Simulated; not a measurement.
# Photoemission of amorphous ZrO2, part 5 of 7

How wide do site differences make the core lines of amorphous ZrO2?

DFT, PBEsol, plane-wave PAW, default files, scalar-relativistic.

So far. Step 5 (Dynamics at 300 K): Beyond half the shortest lattice vector, 4.1 Å, g(r) counts periodic images.

## (6) Relaxation

The quenched cell is relaxed to a local minimum.

File input.yaml:

```yaml
crystal:
  lattice:
    - [8.1976756588, 0.0, 0.0]
    - [0.0, 8.1976756588, 0.0]
    - [0.0, 0.0, 8.1976756588]
  atoms:
    - { symbol: Zr, position: [0.326729625, 0.2782823805, 0.5500868324] }
    - { symbol: Zr, position: [0.3365165466, 0.8382095578, 0.5486292197] }
    - { symbol: Zr, position: [1.0403722512, 0.370141164, 0.9442143257] }
    - { symbol: Zr, position: [0.6522013942, 0.874400204, 0.9041912881] }
    - { symbol: Zr, position: [0.8573113205, 0.7175380215, 0.5683676536] }
    - { symbol: Zr, position: [0.635644162, 0.9160155128, 0.3020670767] }
    - { symbol: Zr, position: [0.4731989511, 0.5285001295, 0.7840775765] }
    - { symbol: Zr, position: [0.701290431, 0.4182672248, 0.3165466086] }
    - { symbol: Zr, position: [0.4047863461, 0.1535974224, 0.9537732079] }
    - { symbol: Zr, position: [0.7771921834, 0.1630795204, 0.6207579397] }
    - { symbol: Zr, position: [0.0822464402, 0.8816185323, -0.1548500332] }
    - { symbol: Zr, position: [0.3399366897, 0.5816445205, 0.1774808911] }
    - { symbol: Zr, position: [0.9489456765, 0.6818767142, 0.1421305399] }
    - { symbol: Zr, position: [0.0312903015, 0.0759522595, 0.2999938547] }
    - { symbol: O, position: [0.1013940628, 0.7666855792, 0.6181910166] }
    - { symbol: O, position: [0.5161807191, 0.3715745295, 0.988272786] }
    - { symbol: O, position: [0.1301158421, 0.6037659295, 0.3022331868] }
    - { symbol: O, position: [0.8117338948, -0.0996898025, 0.0926894567] }
    - { symbol: O, position: [0.2058303403, 0.5688823103, 0.9461151001] }
    - { symbol: O, position: [0.551142753, 0.3257870944, 0.6299645365] }
    - { symbol: O, position: [0.1386278717, 0.2035963459, 1.1065057319] }
    - { symbol: O, position: [1.124597983, -0.1364885714, 0.0763614688] }
    - { symbol: O, position: [0.5083999689, 1.62976e-05, 0.1079659774] }
    - { symbol: O, position: [0.3138943095, 0.9357828427, 0.7753497613] }
    - { symbol: O, position: [0.7631975815, 0.1719924437, 0.3252658849] }
    - { symbol: O, position: [0.8580660302, 0.9552119094, 0.7376095432] }
    - { symbol: O, position: [0.3125163489, 0.5323598525, 0.6081356169] }
    - { symbol: O, position: [0.8121158275, 0.4819986016, 0.5138690291] }
    - { symbol: O, position: [0.5697936025, 0.9801698655, 0.5286679597] }
    - { symbol: O, position: [0.2273244332, 0.2563231676, 0.7782365527] }
    - { symbol: O, position: [0.7468136358, 0.6747200014, 0.300217524] }
    - { symbol: O, position: [0.5089819432, 0.6913257747, 0.999787751] }
    - { symbol: O, position: [-0.1066322316, 0.8878366894, 0.3988588556] }
    - { symbol: O, position: [-0.1309709037, 0.2826116304, 0.8015496686] }
    - { symbol: O, position: [1.0040917985, 0.1878542058, 0.5160074005] }
    - { symbol: O, position: [0.4281843359, 0.7657234419, 0.321658411] }
    - { symbol: O, position: [0.2645086208, 0.0496541233, 0.41777839] }
    - { symbol: O, position: [0.5970245243, 0.0988195042, 0.83544382] }
    - { symbol: O, position: [0.4496666004, 0.394878947, 0.3141314564] }
    - { symbol: O, position: [0.9131812097, 0.6903662068, -0.1188266755] }
    - { symbol: O, position: [0.8941681476, 0.4307261612, 0.1316138323] }
    - { symbol: O, position: [0.6277227303, 0.7139995687, 0.69360078] }
kpoints:
  mp_grid: { grid: [2, 2, 2] }
scf:
  occupations: { method: fermi_dirac, width: 0.03 }
  n_extra_bands: 29
hamiltonian:
  xc: pbesol
  pseudopotentials: { kind: paw }
output:
  forces: true
relax:
  f_tol: 0.05
  max_steps: 60
```

Run with:

```bash
$ dft run input.yaml --threads 8 --pin off --max-ram 40960MiB --backend cuda --events-out ev --progress --plain --runs-dir out
```

Numbers of over 12 decimals in the logs are rounded to 6 here.

The program printed:

```text
[...]
Crystal: 42 atoms, lattice volume = 550.899 Å³
Basis set: ecut = 420 eV, 10827 PW (Γ), exchange–correlation on 120×120×120 points (8 copies of the dense FFT grid, shifted against one another)
Bands: 197, of which v1, the nominal top of the filled ones, is band 168 counted from 1 (167 counted from 0)
Symmetry: 1 space group operations
[...]
k-points: 8
[...]
SCF iter   1: F=—  HF=-73565.265612 eV  |F-HF|=—  |Δ(HF+E_count)|=         —  Δρ=1.61e-2  dr2=1.26e0  ethr=1.77e-3  ⟨swp⟩=5.0  Hψ=5846  notcnv=0  defer=47
[...]
SCF iter   2: F=—  HF=-73565.010357 eV  |F-HF|=—  |Δ(HF+E_count)|=   2.55e-1  Δρ=5.55e-3  dr2=1.31e-1  ethr=3.76e-4  ⟨swp⟩=2.0  Hψ=2762  notcnv=0  defer=177
[...]
SCF iter   6: F=-73564.985441 eV  HF=-73564.985438 eV  |F-HF|=3.78e-6  |Δ(HF+E_count)|=   5.93e-5  Δρ=7.39e-5  dr2=3.24e-5  ethr=1.86e-8  ⟨swp⟩=2.0  Hψ=5055  notcnv=0
SCF 1 converged in 6 iterations: F = -73564.985441 eV  dr2 = 3.24e-5
[...]
relax step   1: F+E_penalty+E_count = -73564.98544145 eV  Δ(F+E_penalty+E_count) = +0.000e0 eV  max|allowed force component| = 2.361e0 eV/Å  Δτ_max = 0.0000 Å  (6 SCF iters, dr2 threshold 6.25e-5 eV, accepted)
[...]
SCF 2 converged in 7 iterations: F = -73566.567566 eV  dr2 = 1.55e-5
[...]
relax step   2: F+E_penalty+E_count = -73566.56756583 eV  Δ(F+E_penalty+E_count) = -1.582e0 eV  max|allowed force component| = 1.172e0 eV/Å  Δτ_max = 0.1984 Å  (7 SCF iters, dr2 threshold 1.00e-4 eV, accepted)
[...]
SCF 3 converged in 7 iterations: F = -73567.378485 eV  dr2 = 1.23e-5
relax step   3: F+E_penalty+E_count = -73567.37848498 eV  Δ(F+E_penalty+E_count) = -8.109e-1 eV  max|allowed force component| = 4.133e-1 eV/Å  Δτ_max = 0.2000 Å  (7 SCF iters, dr2 threshold 8.59e-5 eV, accepted)
[...]
relax step   5: F+E_penalty+E_count = -73568.27134403 eV  Δ(F+E_penalty+E_count) = -3.699e-1 eV  max|allowed force component| = 6.544e-1 eV/Å  Δτ_max = 0.2000 Å  (7 SCF iters, dr2 threshold 7.99e-6 eV, accepted)
[...]
relax step   8: F+E_penalty+E_count = -73569.18451713 eV  Δ(F+E_penalty+E_count) = -2.809e-1 eV  max|allowed force component| = 4.052e-1 eV/Å  Δτ_max = 0.2000 Å  (6 SCF iters, dr2 threshold 1.00e-4 eV, accepted)
[...]
relax step  11: F+E_penalty+E_count = -73569.79004929 eV  Δ(F+E_penalty+E_count) = -1.920e-1 eV  max|allowed force component| = 1.937e-1 eV/Å  Δτ_max = 0.2000 Å  (7 SCF iters, dr2 threshold 1.00e-4 eV, accepted)
[...]
relax step  14: F+E_penalty+E_count = -73569.93730399 eV  Δ(F+E_penalty+E_count) = -6.974e-2 eV  max|allowed force component| = 1.895e-1 eV/Å  Δτ_max = 0.2000 Å  (7 SCF iters, dr2 threshold 3.18e-5 eV, accepted)
[...]
SCF 16 converged in 6 iterations: F = -73570.107978 eV  dr2 = 1.94e-5
[...]
relax step  17: F+E_penalty+E_count = -73570.15445382 eV  Δ(F+E_penalty+E_count) = -4.648e-2 eV  max|allowed force component| = 1.296e-1 eV/Å  Δτ_max = 0.2000 Å  (7 SCF iters, dr2 threshold 2.22e-5 eV, accepted)
[...]
SCF 19 converged in 7 iterations: F = -73570.168272 eV  dr2 = 3.06e-8
[...]
atom  22  O      0.00486498     0.01205070     0.00771394
  atom  23  O     -0.00721381     0.00066762     0.00243992
  atom  24  O      0.00659272     0.00115743     0.00108633
  atom  25  O      0.00490920    -0.00352392    -0.00071417
  atom  26  O     -0.00046084     0.00508197     0.00328223
  atom  27  O     -0.00085854     0.00013204    -0.00504253
  atom  28  O     -0.00428150    -0.00597245    -0.00380623
  atom  29  O      0.00129453    -0.00472490     0.00410035
  atom  30  O     -0.00453059    -0.00706160     0.00546595
  atom  31  O      0.00437481    -0.00207371    -0.00261134
  atom  32  O     -0.00055291     0.00152760    -0.00039205
  atom  33  O      0.00141398     0.00678589    -0.00454676
  atom  34  O     -0.00168513    -0.00514698    -0.00313719
  atom  35  O     -0.00907146     0.00139545     0.00161648
  atom  36  O      0.00276540     0.00917536     0.00337907
  atom  37  O      0.00041202     0.00659243    -0.01282606
  atom  38  O     -0.00624230    -0.00200327     0.00328171
  atom  39  O     -0.00201998    -0.00016329     0.00094026
  atom  40  O     -0.00348579    -0.00481657     0.00040996
  atom  41  O      0.00044098    -0.00426094    -0.00219875
  atom  42  O     -0.00307559    -0.00033276     0.00196242
  max |Σ_I F_I| component: 7.73e-5 eV/Å
--- Relaxed structure (19 steps of the walk, 19 accepted, 0 SCFs on fresh bases) ---
  F+E_penalty+E_count = -73570.16827199 eV   max|allowed force component| = 1.685e-2 eV/Å
  atoms:
    - { symbol: Zr, position: [0.311303, 0.305834, 0.503519] }
    - { symbol: Zr, position: [0.373055, 0.800073, 0.564509] }
    - { symbol: Zr, position: [1.004148, 0.402743, 0.982753] }
    - { symbol: Zr, position: [0.628390, 0.852954, 0.877896] }
    - { symbol: Zr, position: [0.847378, 0.759150, 0.550399] }
    - { symbol: Zr, position: [0.596145, 0.965700, 0.299614] }
    - { symbol: Zr, position: [0.454738, 0.496048, 0.796629] }
    - { symbol: Zr, position: [0.709074, 0.426983, 0.371821] }
    - { symbol: Zr, position: [0.353685, 0.146719, 0.937347] }
    - { symbol: Zr, position: [0.741841, 0.158924, 0.662522] }
    - { symbol: Zr, position: [0.103060, 0.787688, -0.150444] }
    - { symbol: Zr, position: [0.351422, 0.571858, 0.158911] }
    - { symbol: Zr, position: [0.906532, 0.717870, 0.172564] }
    - { symbol: Zr, position: [0.164570, 0.035944, 0.271547] }
    - { symbol: O, position: [0.119479, 0.796576, 0.606540] }
    - { symbol: O, position: [0.449006, 0.361363, 1.006666] }
    - { symbol: O, position: [0.112592, 0.569347, 0.198675] }
    - { symbol: O, position: [0.732637, -0.096588, 0.098309] }
    - { symbol: O, position: [0.215676, 0.565757, 0.906941] }
    - { symbol: O, position: [0.578748, 0.341408, 0.623201] }
    - { symbol: O, position: [0.140362, 0.207926, 1.065445] }
    - { symbol: O, position: [1.094027, -0.114088, 0.071466] }
    - { symbol: O, position: [0.408462, 0.038519, 0.152904] }
    - { symbol: O, position: [0.350270, 0.896545, 0.812375] }
    - { symbol: O, position: [0.722921, 0.177368, 0.387846] }
    - { symbol: O, position: [0.857660, 0.914341, 0.757203] }
    - { symbol: O, position: [0.326039, 0.555532, 0.588265] }
    - { symbol: O, position: [0.868249, 0.519844, 0.529860] }
    - { symbol: O, position: [0.628809, 0.930288, 0.547782] }
    - { symbol: O, position: [0.280409, 0.280314, 0.743334] }
    - { symbol: O, position: [0.707758, 0.703732, 0.337838] }
    - { symbol: O, position: [0.511283, 0.666726, 0.994330] }
    - { symbol: O, position: [-0.034235, 0.886717, 0.357513] }
    - { symbol: O, position: [-0.106666, 0.282625, 0.806646] }
    - { symbol: O, position: [1.111478, 0.239678, 0.390324] }
    - { symbol: O, position: [0.390309, 0.770758, 0.317157] }
    - { symbol: O, position: [0.351527, 0.051207, 0.456833] }
    - { symbol: O, position: [0.591218, 0.097182, 0.845399] }
    - { symbol: O, position: [0.456668, 0.419203, 0.324459] }
    - { symbol: O, position: [0.908661, 0.646663, -0.075014] }
    - { symbol: O, position: [0.829711, 0.449695, 0.159007] }
    - { symbol: O, position: [0.600933, 0.678485, 0.693835] }
```

Wall time 10 s (1 × NVIDIA GB200 with 8 threads of Arm Neoverse V2, shared host); peak memory 1.3 GiB; 33 s of CPU time.

The steps of the relaxation:

```
step  energy less that of the first step (eV)  largest force component (eV/Å)
   1                                   0.0000                          2.3610
   3                                  -2.3930                          0.4133
   5                                  -3.2859                          0.6544
   7                                  -3.9182                          0.5038
   9                                  -4.4758                          0.2472
  11                                  -4.8046                          0.1937
  13                                  -4.8821                          0.2476
  15                                  -5.0045                          0.3428
  17                                  -5.1690                          0.1296
  19                                  -5.1828                          0.0169
```

The atoms that moved most (Å):

```
atom      dx      dy      dz  length
 O35   0.880   0.425  -1.030   1.420
Zr14   1.093  -0.328  -0.233   1.164
 O23  -0.819   0.316   0.368   0.952
 O17  -0.144  -0.282  -0.849   0.906
Zr11   0.171  -0.770   0.036   0.790
 O37   0.713   0.013   0.320   0.782
 O33   0.593  -0.009  -0.339   0.684
 O29   0.484  -0.409   0.157   0.653
```

Numbers from this step:

* free energy: -73570.1683 eV
* Fermi energy: 10.27 eV
* gap by band count: 3.475 eV

The relaxation ends 123 meV an atom lower, with a largest force component of 0.017 eV/Å.

(Part 5 of 7 ends here.)

[Logs are printed without paths, hosts, clocks, repeated set-up lines and the standing remarks that a program may print on its own settings, such as how far it seeks lower states.]

[Hosts, paths, dates, database ids (printed as entryN), source tags and the programs' standing remarks are cut or masked in the printed files.]

[Maps of the electrostatic potential energy from the program leave out the sawtooth potential of an applied field or a dipole correction, so their vacuum need not be flat; work functions include it.]
